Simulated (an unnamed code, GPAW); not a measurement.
# How Pb2SO (model structure) absorbs and reflects light, part 2 of 3

Aim: the dielectric function of Pb2SO (model structure), and the optical constants that follow from it. The structure is a model built here, which may or may not match a known phase. It was built so: 1 of the 2 S atoms of the cell replaced by O in the Cmcm structure of PbS. The cell is first relaxed with the unnamed code.

GPAW 26.7.0; DFT, LDA, plane-wave PAW (GPAW data sets), scalar-relativistic, RPA, optical limit.

So far: Starting point; Relaxation.

### Step 3. Ground state

The self-consistent density comes first; it also tells whether there is a gap, which decides the occupations and the need for a Drude term.

This step: DFT, LDA, plane-wave PAW (GPAW data sets), scalar-relativistic, ground state (GPAW 26.7.0).

Contents of gs.py:

```python
from ase import Atoms
from ase.dft.bandgap import bandgap
from gpaw import GPAW, PW, FermiDirac

atoms = Atoms(['Pb', 'Pb', 'S', 'O'],
              cell=[[1.93063272, -5.48843336, 0.00000000],
                    [1.93063272, 5.48843336, 0.00000000],
                    [0.00000000, 0.00000000, 3.96581250]],
              scaled_positions=[[0.14113275, 0.85886725, 0.25000000],
                                [0.88032124, 0.11967876, 0.75000000],
                                [0.63699059, 0.36300941, 0.75000000],
                                [0.34155542, 0.65844458, 0.25000000]],
              pbc=[True, True, True])
atoms.calc = GPAW(mode=PW(450), xc='LDA', kpts={'size': (6, 6, 6), 'gamma': True},
                  occupations=FermiDirac(0.05), maxiter=150, txt='gs.txt')
print('energy (eV)', atoms.get_potential_energy())
print('Fermi level (eV)', atoms.calc.get_fermi_level())
print('valence electrons', atoms.calc.get_number_of_electrons())
print('gap (eV)', bandgap(atoms.calc, output=None)[0])
print('direct gap (eV)', bandgap(atoms.calc, direct=True, output=None)[0])
atoms.calc.write('gs.gpw')
```

Launch:

```console
$ OMP_NUM_THREADS=1 python gs.py
```

Numbers of over 12 decimals in the logs are rounded to 6 here.

The log of the run:

```text
__  _  _
 | _ |_)|_||  |
 |__||  | ||/\| - 26.7.0

Versions:
  Python: 3.12.14
  ASE:    3.29.0
  Numpy:  2.5.5
  Scipy:  1.18.1
  Libxc:  7.0.0

Input parameters:
  mode=PW(ecut=450.000000),
  kpts=MonkhorstPack(size=(6, 6, 6), gamma=True),
  maxiter=150,
  occupations=Occupations(name='fermi-dirac', width=0.05, fixmagmom=False),
  xc=XC(name='LDA')

Diagonalizing LCAO Hamiltonian
Converting LCAO to pw mode

            Pb
         S O
       Pb

Atoms  # Å, Bohr magnetons
|   | symbol |        x |         y |        z |    initial magnetic moments |
| 0 |     Pb | 1.930633 |  3.939238 | 0.991453 | ( 0.0000,  0.0000,  0.0000) |
| 1 |     Pb | 1.930633 | -4.174736 | 2.974359 | ( 0.0000,  0.0000,  0.0000) |
| 2 |      S | 1.930633 | -1.503727 | 2.974359 | ( 0.0000,  0.0000,  0.0000) |
| 3 |      O | 1.930633 |  1.739225 | 0.991453 | ( 0.0000,  0.0000,  0.0000) |

Unit cell  # Å
| periodic |        x |         y |        z |  lengths |     angles |
|      yes | 1.930633 | -5.488433 | 0.000000 | 5.818096 |  90.000000 |
|      yes | 1.930633 |  5.488433 | 0.000000 | 5.818096 |  90.000000 |
|      yes | 0.000000 |  0.000000 | 3.965813 | 3.965813 | 141.239937 |

Number of symmetries: 2
Symmetry operations  # r_c * U_cc + t_c -> r_c
|   | kind |            matrix            |
| 0 |  E   |  1, 0, 0,  0, 1, 0,  0, 0, 1 |
| 1 |  σ   |  0,-1, 0, -1, 0, 0,  0, 0, 1 |

BZ-sampling:
  Number of BZ points: 216
  Number of IBZ points: 68

  Monkhorst-Pack size: [6, 6, 6]
  Monkhorst-Pack shift: [0.083333, 0.083333, 0.083333]

K-points  # in reciprocal-cell coordinates
|     |                                coordinates |     weight |
|   0 | (  0.00000000,   0.00000000,   0.00000000) | 0.00462963 |
|   1 | (  0.00000000,   0.00000000,   0.16666667) | 0.00925926 |
|   2 | (  0.00000000,   0.00000000,   0.33333333) | 0.00925926 |
|   3 | (  0.00000000,   0.00000000,   0.50000000) | 0.00462963 |
|   4 | (  0.16666667,  -0.16666667,  -0.33333333) | 0.00925926 |
|   5 | (  0.16666667,  -0.16666667,  -0.16666667) | 0.00925926 |
|   6 | (  0.16666667,  -0.16666667,   0.00000000) | 0.00925926 |
|   7 | (  0.16666667,  -0.16666667,   0.16666667) | 0.00925926 |
|   8 | (  0.16666667,  -0.16666667,   0.33333333) | 0.00925926 |
|   9 | (  0.16666667,  -0.16666667,   0.50000000) | 0.00925926 |
| ... |                                            |            |
|  67 | (  0.50000000,   0.50000000,   0.50000000) | 0.00462963 |

Plane wave coefficients: 1837
Cutoff: 450.000000 eV

Spin-components: 1 (collinear spins)
Bands:           26
Projectors:      22
Spin-degeneracy: 2
Datatype:        complex128

Parallelization:
  kpt:    1
  domain: 1
  band:   1

Density:
  Valence electrons: 40.0
  Components: 1
  Grid points: [30 30 20]
  Charge: 0.0  # |e|

Potential:
  Grid points: [30 30 20]

species:
  Pb:
    name:    Lead
    id:
    Z:       82.0
    valence: 14
    core:    68
    charge:  0.0  # [|e|]
    compensation charges:
      type: gauss
      rc: 0.38  # [Å]
      lmax: 2
    cutoffs:
      filter: 2.36  # [Å]
      core: 2.43  # [Å]
    projectors
    | kind |    occ | energy [eV] | rcut [Å] |
    |   6s |  2.000 |     -12.249 |    1.259 |
    |   6p |  2.000 |      -3.713 |    1.275 |
    |   5d | 10.000 |     -21.326 |    1.217 |
    |    s |        |      14.962 |    1.259 |
    |    p |        |      23.498 |    1.275 |
    |    d |        |       5.885 |    1.217 |

    Using partial waves for Pb as LCAO basis

  S:
    name:    Sulfur
    id:
    Z:       16.0
    valence: 6
    core:    10
    charge:  0.0  # [|e|]
    compensation charges:
      type: gauss
      rc: 0.24  # [Å]
      lmax: 2
    cutoffs:
      filter: 1.77  # [Å]
      core: 1.66  # [Å]
    projectors
    | kind |    occ | energy [eV] | rcut [Å] |
    |   3s |  2.000 |     -17.278 |    0.974 |
    |   3p |  4.000 |      -7.106 |    0.979 |
    |    s |        |       9.933 |    0.974 |
    |    p |        |      20.105 |    0.979 |
    |    d |        |       0.000 |    0.900 |

    Using partial waves for S as LCAO basis

  O:
    name:    Oxygen
    id:
    Z:       8.0
    valence: 6
    core:    2
    charge:  0.0  # [|e|]
    compensation charges:
      type: gauss
      rc: 0.21  # [Å]
      lmax: 2
    cutoffs:
      filter: 1.17  # [Å]
      core: 0.83  # [Å]
    projectors
    | kind |    occ | energy [eV] | rcut [Å] |
    |   2s |  2.000 |     -23.752 |    0.688 |
    |   2p |  4.000 |      -9.195 |    0.598 |
    |    s |        |       3.459 |    0.688 |
    |    p |        |      18.016 |    0.598 |
    |    d |        |       0.000 |    0.619 |

    Using partial waves for O as LCAO basis

Reference energy: -1146794.359273  # eV

eigensolver:
  PPCG
  Converge bands: occupied
  niter=2

density mixing:
  MSR1-Mixer
  Pratt-step length: 0.05
  Maximum mixing coefficient: 0.75
  Old densities: 10
  SVD Regularization: 0.005
  Good broyden scale: 1.0
  Trust region scale: 1.0
  Backstep threshold: 4.0
  History deletion threshold: 6.0
  Fourier metric: weight=20.0, sigma=0.015

occupation numbers:
  Fermi-Dirac:
    width: 0.0500  # eV

poisson solver:
  ecut: 3600.000000  # eV

xc functional:
  name: None

convergence criteria:
- Maximum [total energy] change in last 3 cyles: 0.0005 eV / valence electron
- Maximum integral of absolute [dens]ity change: 0.0001 electrons / valence electron
- Maximum integral of absolute [eigenst]ate change: 4e-08 eV^2 / valence electron
maximum number of iterations: 150

SCF iterations
|iter     |      energy | eigst |  dens |
|iter:   1||  -23.245890 | +0.15 |       |
|iter:   2||  -22.543442 | -1.33 | -1.09 |
|iter:   3||  -21.141407 | -0.97 | -1.15 |
|iter:   4||  -21.090671 | -2.24 | -1.59 |
|iter:   5||  -21.066347 | -3.00 | -1.79 |
|iter:   6||  -21.062383 | -3.59 | -2.19 |
|iter:   7||  -21.062401c| -4.69 | -2.88 |
|iter:   8||  -21.062394c| -5.46 | -3.38 |
|iter:   9||  -21.062392c| -6.47 | -4.02c|
|iter:  10||  -21.062392c| -7.49c| -4.64c|

Converged in 10 steps
Energy contributions relative to reference atoms: (reference = -1146794.359273)

Energy contributions:
  Kinetic:          31.372169
  Coulomb:         -29.981539
  Zero:             -0.121918
  External:          0.000000
  Xc:              -22.330144
  Entropy:          -0.001920
  Spinorbit:         0.000000
  ----------------------------
  Free energy:     -21.063352
  Extrapolated:    -21.062392

dipole moment: (0.000007, -4.673860, 1.286129)  # |e|*Ang

Fermi level: 6.952
Eigenvalues  # (at kpt = [0.000, 0.000, 0.000])
| band index |      eig [eV] | occ [0-2] |
|          0 |       -11.001 |     2.000 |
|        ... |               |           |
|         12 |        -0.968 |     2.000 |
|         13 |         0.641 |     2.000 |
|         14 |         1.412 |     2.000 |
|         15 |         2.811 |     2.000 |
|         16 |         3.380 |     2.000 |
|         17 |         4.305 |     2.000 |
|         18 |         4.476 |     2.000 |
|         19 |         5.361 |     2.000 |
|         20 |        10.710 |     0.000 |
|         21 |        11.092 |     0.000 |
|         22 |        11.394 |     0.000 |
|         23 |        11.601 |     0.000 |
|         24 |        13.602 |     0.000 |
|         25 |        13.744 |     0.000 |

No gap
No difference between direct/indirect transitions

--- standard output ---
energy (eV) -21.062392
Fermi level (eV) 6.952436
valence electrons 40.0
gap (eV) 0.0
direct gap (eV) 0.0
```

This step gave:

| Item | Value |
| --- | --- |
| energy | -21.06 eV |
| Fermi energy | 6.952 eV |
| electrons | 40 |

There are states at the Fermi level within the smearing, so the occupations stay smeared and the carriers get a Drude term.

### Step 4. Bands for the response

At the fixed density, many empty bands are solved on the mesh of the response, since the spectrum sums over them.

This step: DFT, LDA, plane-wave PAW (GPAW data sets), scalar-relativistic, bands at fixed density (GPAW 26.7.0).

Contents of nscf.py:

```python
from ase.dft.bandgap import bandgap
from gpaw import GPAW, FermiDirac

calc = GPAW('gs.gpw').fixed_density(kpts={'size': (10, 10, 8), 'gamma': True}, nbands=67, convergence={'bands': 61},
                                    occupations=FermiDirac(0.05), txt='nscf.txt')
print('gap (eV)', bandgap(calc, output=None)[0])
print('direct gap (eV)', bandgap(calc, direct=True, output=None)[0])
print('top band over the Fermi level (eV)', min(calc.get_eigenvalues(kpt=k)[60] for k in range(len(calc.get_ibz_k_points()))) - calc.get_fermi_level())
calc.write('full.gpw', mode='all')
```

Launch:

```console
$ OMP_NUM_THREADS=1 python nscf.py
```

The log of the run:

```text
Diagonalizing LCAO Hamiltonian
Converting LCAO to pw mode
convergence criteria:
- Maximum integral of absolute [eigenst]ate change: 4e-08 eV^2 / valence electron
maximum number of iterations: 150

SCF iterations
|iter     |      energy | eigst |  dens |
|iter:   1||             | +3.45 |       |
|iter:   2||             | +2.27 |       |
|iter:   3||             | +1.25 |       |
|iter:   4||             | +0.21 |       |
|iter:   5||             | -0.52 |       |
|iter:   6||             | -1.25 |       |
|iter:   7||             | -1.86 |       |
|iter:   8||             | -2.57 |       |
|iter:   9||             | -3.18 |       |
|iter:  10||             | -3.85 |       |
|iter:  11||             | -4.42 |       |
|iter:  12||             | -5.06 |       |
|iter:  13||             | -5.63 |       |
|iter:  14||             | -6.21 |       |
|iter:  15||             | -6.69 |       |
|iter:  16||             | -7.15 |       |
|iter:  17||             | -7.55c|       |
SCF steps: 17
  __  _  _
 | _ |_)|_||  |
 |__||  | ||/\| - 26.7.0

Versions:
  Python: 3.12.14
  ASE:    3.29.0
  Numpy:  2.5.5
  Scipy:  1.18.1
  Libxc:  7.0.0

Input parameters:
  mode=PW(ecut=450.000000),
  convergence={'bands': 61},
  gpts=array([30, 30, 20]),
  kpts=MonkhorstPack(size=(10, 10, 8), gamma=True),
  maxiter=150,
  nbands=67,
  occupations=Occupations(name='fermi-dirac', width=0.05, fixmagmom=False),
  parallel={},
  xc=XC(name='LDA')

--- standard output ---
gap (eV) 0.0
direct gap (eV) 0.0
top band over the Fermi level (eV) 28.110300
```

[end of part 2 of 3]

[Machine, clock and banner lines and Python warnings are left out of the logs.]

[Logs are printed without paths, hosts, clocks, repeated set-up lines and the standing remarks that a program may print on its own settings, such as how far it seeks lower states.]

[Hosts, paths, dates, database ids (printed as entryN), source tags and the programs' standing remarks are cut or masked in the printed files.]
